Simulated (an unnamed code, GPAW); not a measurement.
# Work function of Ca/Cu(111) at several levels

How far do functional and basis move the work function of Ca/Cu(111)?

Program: GPAW 26.7.0 and the unnamed code. Level of theory: unnamed-code plane waves; slab in vacuum with a dipole correction, relaxation; PAW set soft_1, in the first sound run; inputs show where later runs differ. Results are calculated unless marked as measured.

This is a report of a sequence of runs, with most program output left out.

## 1. Starting point

The cell holds 17 atoms: 16 Cu and 1 Ca. Its edges and angles: a = 5.105 Å, b = 5.105 Å, c = 23.487 Å, α = 90.0°, β = 90.0°, γ = 60.0°. Vacuum lies along c.

## 2. Relaxing the atoms

Forces are removed first; all later runs use this geometry. The lowest 12 atoms are held at bulk positions and keep their forces.

Contents of input.yaml:

```yaml
crystal:
  lattice:
    - [5.1053109602, 0.0, 0.0]
    - [2.5526554801, 4.4213289857, 0.0]
    - [0.0, 0.0, 23.4867034153]
  atoms:
    - { symbol: Cu, position: [0.0, 0.0, 0.2980409756] }
    - { symbol: Cu, position: [0.1666666666, 0.1666666666, 0.386782015] }
    - { symbol: Cu, position: [0.3333333334, 0.3333333334, 0.4755230543] }
    - { symbol: Cu, position: [0.0, 0.0, 0.5642640936] }
    - { symbol: Cu, position: [0.0, 0.5, 0.2980409756] }
    - { symbol: Cu, position: [0.1666666666, 0.6666666667, 0.386782015] }
    - { symbol: Cu, position: [0.3333333334, 0.8333333334, 0.4755230543] }
    - { symbol: Cu, position: [0.0, 0.5, 0.5642640936] }
    - { symbol: Cu, position: [0.5, 0.0, 0.2980409756] }
    - { symbol: Cu, position: [0.6666666666, 0.1666666666, 0.386782015] }
    - { symbol: Cu, position: [0.8333333334, 0.3333333334, 0.4755230543] }
    - { symbol: Cu, position: [0.5, 0.0, 0.5642640936] }
    - { symbol: Cu, position: [0.5, 0.5, 0.2980409756] }
    - { symbol: Cu, position: [0.6666666666, 0.6666666667, 0.386782015] }
    - { symbol: Cu, position: [0.8333333333, 0.8333333334, 0.4755230543] }
    - { symbol: Cu, position: [0.5, 0.5, 0.5642640936] }
    - { symbol: Ca, position: [0.0, 0.0, 0.7019590244] }
kpoints:
  mp_grid: { grid: [7, 7, 1] }
hamiltonian:
  xc: pbe
  pseudopotentials: { kind: paw, paw: { folder: soft_1 } }
scf:
  occupations: { method: fermi_dirac, width: 0.1 }
efield:
  axis: 3
  dipole_correction: true
  ramp_width: 0.05
relax:
  f_tol: 0.02
  max_steps: 60
  constraints: [{ sites: [0, 1, 2, 4, 5, 6, 8, 9, 10, 12, 13, 14] }]
output:
  write_potential: true
  write_density: true
  volumetric_format: npy
```

Started as:

```bash
> dft run input.yaml --threads 4 --pin off --max-ram 8192MiB --backend cpu --events-out ev --progress --plain --runs-dir out
```

Elapsed: 1.9 min, on 4 threads of Intel Xeon Platinum 8488C (Sapphire Rapids), shared host; peak memory 2.4 GiB; 7.2 min of CPU time.

Step by step:

```tsv
step	energy less that of the first step (eV)	largest force component (eV/Å)
1	0.0000	1.0196
2	-0.1839	1.0269
3	-0.3975	0.9067
4	-0.5624	0.6018
5	-0.6718	0.2687
6	-0.6900	0.0541
7	-0.6904	0.0097
```

The run keeps the 6 symmetry operations that it works with, so distortions that break them were not tested.

The atoms that moved most (Å):

```tsv
atom	dx	dy	dz	length
Ca17	0.000	0.000	-0.868	0.868
Cu4	0.000	0.000	-0.170	0.170
Cu16	0.001	0.000	0.124	0.124
Cu8	-0.001	0.000	0.124	0.124
Cu12	0.000	-0.001	0.124	0.124
```

Numbers from this step:

* free energy: -107816.8003 eV
* smearing term TS: 0.2094 eV
* symmetry operations: 6
* upper work function: 2.626 eV
* lower work function: 4.783 eV
* dipole along the normal: 0.2690 e·Å
* dipole field: 0.09182 V/Å
* vacuum level above: 6.906 eV
* vacuum level below: 9.063 eV

The electrostatic potential energy of an electron (with the applied field's), less the Fermi level, planar mean oscillates, so the rows of the table below give means over windows of 2.2 Å about each position, cut where the curve ends. Its maxima inside the range that stand out by 2 % of the span (Å: eV): 1.0: 4.78, 8.1: -0.0855, 10.1: -0.0310, 12.2: -0.0488, 14.5: 1.17. Its minima: 7.0: -19.9, 9.1: -20.1, 11.2: -20.1, 13.4: -19.2, 15.7: -4.73.

The electrostatic potential energy of an electron (with the applied field's), less the Fermi level, planar mean by z; means over each step:

z (Å), electrostatic potential energy of an electron (with the applied field's), less the Fermi level, planar mean (eV) and a bar from the least value:
```
     1.10        4.6 ##############################
     3.30        4.8 ##############################
     5.50        1.6 ########################
     7.70      -10.0 
     9.90      -10.2 
    12.10       -9.8 #
    14.30       -5.7 #########
    16.50       -1.0 ##################
    18.70        2.4 #########################
    20.90        2.6 ##########################
    23.10        2.8 ##########################
```

The valence density, planar mean oscillates, so the rows of the table below give means over windows of 2.06 Å about each position, cut where the curve ends. Its maxima inside the range that stand out by 2 % of the span (Å: e/Å³): 7.0: 4.80, 9.1: 4.88, 11.2: 4.89, 13.4: 4.30, 15.6: 0.372. Its minima: 8.1: 0.244, 10.1: 0.246, 12.2: 0.236, 14.7: 0.102.

The valence density, planar mean by z; means over each step:

z (Å), valence density, planar mean (e/Å³) and a bar:
```
     3.09       0.00 
     5.15       0.04 #
     7.21       1.62 ##############################
     9.27       1.63 ##############################
    11.33       1.63 ##############################
    13.39       1.61 ##############################
    15.45       0.21 ####
    17.51       0.01 
    19.57       0.00 
    21.63       0.00
```

The relaxation lowered the energy of the cell by 0.690 eV.

## 3. Plane waves, PBE

The work function is the vacuum plateau of the electrostatic potential less the Fermi level; a dipole layer lets the two faces have plateaus of their own.

This step: GPAW, PAW setups; slab in vacuum (GPAW 26.7.0).

Contents of run.py:

```python
import json
import numpy as np
from ase import Atoms
from gpaw import GPAW, PW

slab = Atoms(
    ['Cu', 'Cu', 'Cu', 'Cu', 'Cu', 'Cu', 'Cu', 'Cu', 'Cu', 'Cu', 'Cu', 'Cu', 'Cu', 'Cu', 'Cu', 'Cu', 'Ca'],
    positions=[
        [-0.00000, -0.00000, 7.00000],
        [1.27633, 0.73689, 9.08423],
        [2.55266, 1.47378, 11.16847],
        [-0.00000, -0.00000, 13.08233],
        [1.27633, 2.21066, 7.00000],
        [2.55266, 2.94755, 9.08423],
        [3.82898, 3.68444, 11.16847],
        [1.27568, 2.21104, 13.37668],
        [2.55266, -0.00000, 7.00000],
        [3.82898, 0.73689, 9.08423],
        [5.10531, 1.47378, 11.16847],
        [2.55266, -0.00074, 13.37668],
        [3.82898, 2.21066, 7.00000],
        [5.10531, 2.94755, 9.08423],
        [6.38164, 3.68444, 11.16847],
        [3.82963, 2.21104, 13.37668],
        [-0.00000, -0.00000, 15.61839]],
    cell=[[5.10531, 0.0, 0.0], [2.55266, 4.42133, 0.0], [0.0, 0.0, 23.4867]],
    pbc=[True, True, False])

slab.calc = GPAW(mode=PW(400), xc='PBE', kpts={'size': (7, 7, 1), 'gamma': True},
                 occupations={'name': 'fermi-dirac', 'width': 0.1}, nbands='160%',
                 convergence={'density': 1e-05}, maxiter=200,
                 poissonsolver={'dipolelayer': 'xy'},
                 symmetry={'tolerance': 1e-3}, txt='slab.txt')
result = {}
energy = slab.get_potential_energy()
fermi = slab.calc.get_fermi_level()
v = slab.calc.get_electrostatic_potential().mean((0, 1)) - fermi
n = slab.calc.get_pseudo_density().mean((0, 1))
L = slab.cell[2, 2]
z = np.arange(len(v)) * L / len(v)
low, high = slab.positions[:, 2].min(), slab.positions[:, 2].max()
below, above = np.interp([low - 4.8, high + 4.8], z, v)
slopes = [np.interp(x, z, np.gradient(v, z)) for x in (low - 4.8, high + 4.8)]
eps = np.array([[slab.calc.get_eigenvalues(k, s) for k in range(len(slab.calc.get_ibz_k_points()))]
                for s in range(slab.calc.get_number_of_spins())]) - fermi
top, bottom = eps[eps < 0].max(), eps[eps > 0].min()
dipole = slab.get_dipole_moment()[2]
print(f'energy {energy:.4f} eV, Fermi level {fermi:.4f} eV, dipole {dipole:.5f} e A')
print(f'potential 4.8 A off the faces, from the Fermi level: lower {below:.4f} eV, upper {above:.4f} eV')
print(f'slope of the potential there: lower {slopes[0]:.5f}, upper {slopes[1]:.5f} eV/A')
print(f'nearest levels on the mesh: {top:.4f} and {bottom:.4f} eV')
print('magnetic moment', round(slab.get_magnetic_moment(), 3))
result.update(energy=energy, fermi=fermi, dipole=dipole, below=below, above=above, slopes=slopes, edges=[top, bottom],
              z=z.tolist(), v=v.tolist(), n=n.tolist(), positions=slab.positions.tolist(),
              forces=slab.get_forces(apply_constraint=False).tolist(), moments=slab.get_magnetic_moments().tolist())
json.dump(result, open('result.json', 'w'))
```

Started as:

```bash
> OMP_NUM_THREADS=1 OPENBLAS_NUM_THREADS=1 python run.py
```

Numbers from this step:

- dipole along the normal: 0.2666 e·Å
- levels nearest the Fermi level on the mesh: -0.08054, 0.05420 eV from the Fermi level
- upper work function: 2.625 eV
- lower work function: 4.768 eV

The electrostatic potential energy of an electron (without an applied field's), less the Fermi level, planar mean oscillates, so the rows of the table below give means over windows of 2.2 Å about each position, cut where the curve ends. Its maxima inside the range that stand out by 2 % of the span (Å: eV): 1.4: 4.77, 8.1: -0.0925, 10.2: -0.0815, 12.3: 0.00401, 14.6: 1.15. Its minima: 7.0: -19.0, 9.1: -19.1, 11.2: -19.0, 13.3: -18.0, 15.6: -6.07.

The electrostatic potential energy of an electron (without an applied field's), less the Fermi level, planar mean by z; means over each step:

```tsv
z (Å)	electrostatic potential energy of an electron (without an applied field's), less the Fermi level, planar mean (eV)
1.10	4.68
3.30	4.76
5.50	2.05
7.70	-8.29
9.90	-8.52
12.10	-8.18
14.30	-4.88
16.50	-1.31
18.70	2.45
20.90	2.63
23.10	2.71
```

The pseudo valence density, planar mean oscillates, so the rows of the table below give means over windows of 2.1 Å about each position, cut where the curve ends. Its maxima inside the range that stand out by 2 % of the span (Å: e/Å³): 6.9: 2.32, 9.0: 2.36, 11.1: 2.38, 13.4: 2.08, 15.5: 0.401. Its minima: 8.0: 0.246, 10.1: 0.246, 12.2: 0.235, 14.7: 0.101.

The pseudo valence density, planar mean by z; means over each step:

```tsv
z (Å)	pseudo valence density, planar mean (e/Å³)
3.15	2.3e-4
5.25	0.0524
7.35	0.926
9.45	0.931
11.55	0.928
13.65	0.883
15.75	0.197
17.85	0.00662
19.95	3.5e-4
22.05	1.1e-5
```

Force by atom:

```tsv
atom	x (eV/Å)	y (eV/Å)	z (eV/Å)	size
Cu1	0.000	0.000	-0.048	0.048
Cu2	0.004	0.002	0.016	0.017
Cu3	0.000	0.000	0.326	0.326
Cu4	0.000	0.000	0.045	0.045
Cu5	0.003	-0.002	-0.058	0.058
Cu6	0.000	-0.005	0.016	0.017
Cu7	0.289	-0.167	-0.129	0.358
Cu8	0.001	-0.001	0.040	0.040
Cu9	0.000	0.003	-0.058	0.058
Cu10	-0.004	0.002	0.016	0.017
Cu11	0.000	0.334	-0.129	0.358
Cu12	0.000	0.001	0.040	0.040
Cu13	-0.003	-0.002	-0.058	0.058
Cu14	0.000	0.000	0.022	0.022
Cu15	-0.289	-0.167	-0.129	0.358
Cu16	-0.001	-0.001	0.040	0.040
Ca17	0.000	0.000	0.050	0.050
```

The potential is flat to 0.01 eV/Å where it is read, so the vacuum is wide enough. The geometry is the other program's minimum; here the largest force on a free atom is 0.050 eV/Å.

## 4. Self-consistent run: xc = "vdW-DF2"

The same geometry under vdW-DF2, to see how far the functional moves the levels against the vacuum (the van der Waals functionals take revPBE setups).

Changes to run.py since step 3:

```diff
@@ -28,3 +28,3 @@
 
-slab.calc = GPAW(mode=PW(400), xc='PBE', kpts={'size': (7, 7, 1), 'gamma': True},
+slab.calc = GPAW(mode=PW(400), xc='vdW-DF2', kpts={'size': (7, 7, 1), 'gamma': True},
                  occupations={'name': 'fermi-dirac', 'width': 0.1}, nbands='160%',
```

This step gave:

```yaml
dipole_along_the_normal: 0.2669 e·Å
levels_nearest_the_fermi_level_on_the_mesh: -0.1068, 0.04878 eV from the Fermi level
upper_work_function: 2.942 eV
lower_work_function: 5.091 eV
```

The electrostatic potential energy of an electron (without an applied field's), less the Fermi level, planar mean by z:

z (Å), electrostatic potential energy of an electron (without an applied field's), less the Fermi level, planar mean (eV) and a bar from the least value:
```
      0.0        4.0 #############################
      0.5        5.1 ##############################
      1.0        5.1 ##############################
      1.5        5.1 ##############################
      2.0        5.1 ##############################
      2.5        5.1 ##############################
      3.0        5.1 ##############################
      3.5        5.1 ##############################
      4.0        5.1 ##############################
      4.5        5.0 ##############################
      5.0        4.8 ##############################
      5.5        4.0 #############################
      6.0        1.6 ##########################
      6.5       -7.0 ###############
      7.0      -18.8 
      7.5       -7.4 ##############
      8.0       -0.5 #######################
      8.5       -5.4 #################
      9.0      -18.6 
      9.5       -9.9 ###########
     10.0       -0.8 #######################
     10.5       -3.6 ###################
     11.0      -17.1 ##
     11.5      -12.5 ########
     12.0       -1.4 ######################
     12.5       -1.9 #####################
     13.0      -12.9 #######
     13.5      -15.7 ####
     14.0       -3.2 ####################
     14.5        1.0 #########################
     15.0       -0.8 #######################
     15.5       -5.6 #################
     16.0       -3.7 ###################
     16.5       -0.1 #######################
     17.0        1.4 #########################
     17.5        2.2 ##########################
     18.0        2.6 ###########################
     18.5        2.8 ###########################
     19.0        2.9 ###########################
     19.5        2.9 ###########################
     20.0        2.9 ###########################
     20.5        2.9 ###########################
     21.0        2.9 ###########################
     21.5        2.9 ###########################
     22.0        3.0 ###########################
     22.5        3.0 ###########################
     23.0        3.0 ###########################
```

The pseudo valence density, planar mean oscillates, so the rows of the table below give means over windows of 2.1 Å about each position, cut where the curve ends. Its maxima inside the range that stand out by 2 % of the span (Å: e/Å³): 6.9: 2.33, 9.0: 2.37, 11.1: 2.39, 13.4: 2.09, 15.5: 0.401. Its minima: 8.0: 0.238, 10.1: 0.237, 12.2: 0.227, 14.7: 0.0989.

The pseudo valence density, planar mean by z; means over each step:

z (Å), pseudo valence density, planar mean (e/Å³) and a bar:
```
     1.05       0.00 
     3.15       0.00 
     5.25       0.05 ##
     7.35       0.92 ##############################
     9.45       0.93 ##############################
    11.55       0.93 ##############################
    13.65       0.88 ############################
    15.75       0.20 ######
    17.85       0.01 
    19.95       0.00 
    22.05       0.00
```

Force by atom:

```tsv
atom	x (eV/Å)	y (eV/Å)	z (eV/Å)	size
Cu1	0.000	0.000	-0.629	0.629
Cu2	0.005	0.003	0.031	0.032
Cu3	0.000	0.000	0.391	0.391
Cu4	0.000	0.000	0.435	0.435
Cu5	0.005	-0.003	-0.646	0.646
Cu6	0.000	-0.006	0.031	0.032
Cu7	0.346	-0.200	-0.116	0.416
Cu8	0.006	-0.004	0.524	0.524
Cu9	0.000	0.006	-0.646	0.646
Cu10	-0.005	0.003	0.031	0.032
Cu11	0.000	0.400	-0.116	0.416
Cu12	0.000	0.007	0.524	0.524
Cu13	-0.005	-0.003	-0.646	0.646
Cu14	0.000	0.000	0.048	0.048
Cu15	-0.346	-0.200	-0.116	0.416
Cu16	-0.006	-0.004	0.524	0.524
Ca17	0.000	0.000	0.390	0.390
```

The upper face's work function is 2.942 eV, against 2.625 eV in the first plane-wave PBE run at this geometry.

## 5. Self-consistent run: xc = "revPBE"

The same geometry under revPBE, to see how far the functional moves the levels against the vacuum.

Changes to run.py since step 4:

```diff
@@ -28,3 +28,3 @@
 
-slab.calc = GPAW(mode=PW(400), xc='vdW-DF2', kpts={'size': (7, 7, 1), 'gamma': True},
+slab.calc = GPAW(mode=PW(400), xc='revPBE', kpts={'size': (7, 7, 1), 'gamma': True},
                  occupations={'name': 'fermi-dirac', 'width': 0.1}, nbands='160%',
```

Numbers from this step:

```yaml
dipole_along_the_normal: 0.2549 e·Å
levels_nearest_the_fermi_level_on_the_mesh: -0.08183, 0.04647 eV from the Fermi level
upper_work_function: 2.567 eV
lower_work_function: 4.616 eV
```

The electrostatic potential energy of an electron (without an applied field's), less the Fermi level, planar mean oscillates, so the rows of the table below give means over windows of 2.2 Å about each position, cut where the curve ends. Its maxima inside the range that stand out by 2 % of the span (Å: eV): 1.4: 4.62, 8.1: -0.217, 10.2: -0.203, 12.3: -0.117, 14.6: 1.04. Its minima: 7.0: -19.1, 9.1: -19.2, 11.2: -19.0, 13.3: -18.0, 15.6: -6.16.

The electrostatic potential energy of an electron (without an applied field's), less the Fermi level, planar mean by z; means over each step:

```tsv
z (Å)	electrostatic potential energy of an electron (without an applied field's), less the Fermi level, planar mean (eV)
1.10	4.53
3.30	4.60
5.50	1.91
7.70	-8.40
9.90	-8.62
12.10	-8.29
14.30	-4.99
16.50	-1.39
18.70	2.39
20.90	2.57
23.10	2.65
```

The upper face's work function is 2.567 eV, against 2.625 eV in the first plane-wave PBE run at this geometry.

## 6. OptPBE vdW: xc = "optPBE-vdW"

The same geometry under optPBE-vdW, to see how far the functional moves the levels against the vacuum (the van der Waals functionals take revPBE setups).

Changes to run.py since step 5:

```diff
@@ -28,3 +28,3 @@
 
-slab.calc = GPAW(mode=PW(400), xc='revPBE', kpts={'size': (7, 7, 1), 'gamma': True},
+slab.calc = GPAW(mode=PW(400), xc='optPBE-vdW', kpts={'size': (7, 7, 1), 'gamma': True},
                  occupations={'name': 'fermi-dirac', 'width': 0.1}, nbands='160%',
```

Numbers from this step:

```
dipole along the normal                    : 0.2661 e·Å
levels nearest the Fermi level on the mesh : -0.09488, 0.06072 eV from the Fermi level
upper work function                        : 2.777 eV
lower work function                        : 4.918 eV
```

The upper face's work function is 2.777 eV, against 2.625 eV in the first plane-wave PBE run at this geometry.

## 7. Real-space grid: mode = "fd"

A real-space grid is a second complete basis, so it checks the plane-wave result.

Changes to run.py since step 6:

```diff
@@ -3,3 +3,3 @@
 from ase import Atoms
-from gpaw import GPAW, PW
+from gpaw import GPAW
 
@@ -28,3 +28,3 @@
 
-slab.calc = GPAW(mode=PW(400), xc='optPBE-vdW', kpts={'size': (7, 7, 1), 'gamma': True},
+slab.calc = GPAW(mode='fd', h=0.18, xc='PBE', kpts={'size': (7, 7, 1), 'gamma': True},
                  occupations={'name': 'fermi-dirac', 'width': 0.1}, nbands='160%',
```

Numbers from this step:

| Item | Value |
| --- | --- |
| dipole along the normal | 0.2663 e·Å |
| levels nearest the Fermi level on the mesh | -0.08013, 0.05692 eV from the Fermi level |
| upper work function | 2.621 eV |
| lower work function | 4.759 eV |

The electrostatic potential energy of an electron (without an applied field's), less the Fermi level, planar mean oscillates, so the rows of the table below give means over windows of 2.27 Å about each position, cut where the curve ends. Its maxima inside the range that stand out by 2 % of the span (Å: eV): 0.8: 4.76, 8.0: -0.0821, 10.1: -0.0462, 12.2: 0.0105, 14.6: 1.14. Its minima: 7.0: -19.0, 9.1: -19.2, 11.2: -19.0, 13.3: -17.9, 15.7: -6.06.

Electrostatic potential energy of an electron (without an applied field's), less the Fermi level, planar mean against z; means over each step:

```tsv
z (Å)	electrostatic potential energy of an electron (without an applied field's), less the Fermi level, planar mean (eV)
1.14	4.74
3.41	4.75
5.68	0.453
7.95	-8.90
10.22	-8.93
12.49	-8.16
14.76	-2.89
17.03	0.484
19.30	2.56
21.57	2.63
```

The upper face's work function is 2.621 eV, against 2.625 eV in the first plane-wave PBE run at this geometry.

## 8. The ladder

Results by setting:

```tsv
no.	run	upper work function (eV)	lower work function (eV)
1	pw	2.625	4.768
2	vdW DF2	2.942	5.091
3	revPBE	2.567	4.616
4	optPBE vdW	2.777	4.918
5	fd	2.621	4.759
```

[end of part 1 of 2]

[Logs are printed without paths, hosts, clocks, repeated set-up lines and the standing remarks that a program may print on its own settings, such as how far it seeks lower states.]

[Hosts, paths, dates, database ids (printed as entryN), source tags and the programs' standing remarks are cut or masked in the printed files.]
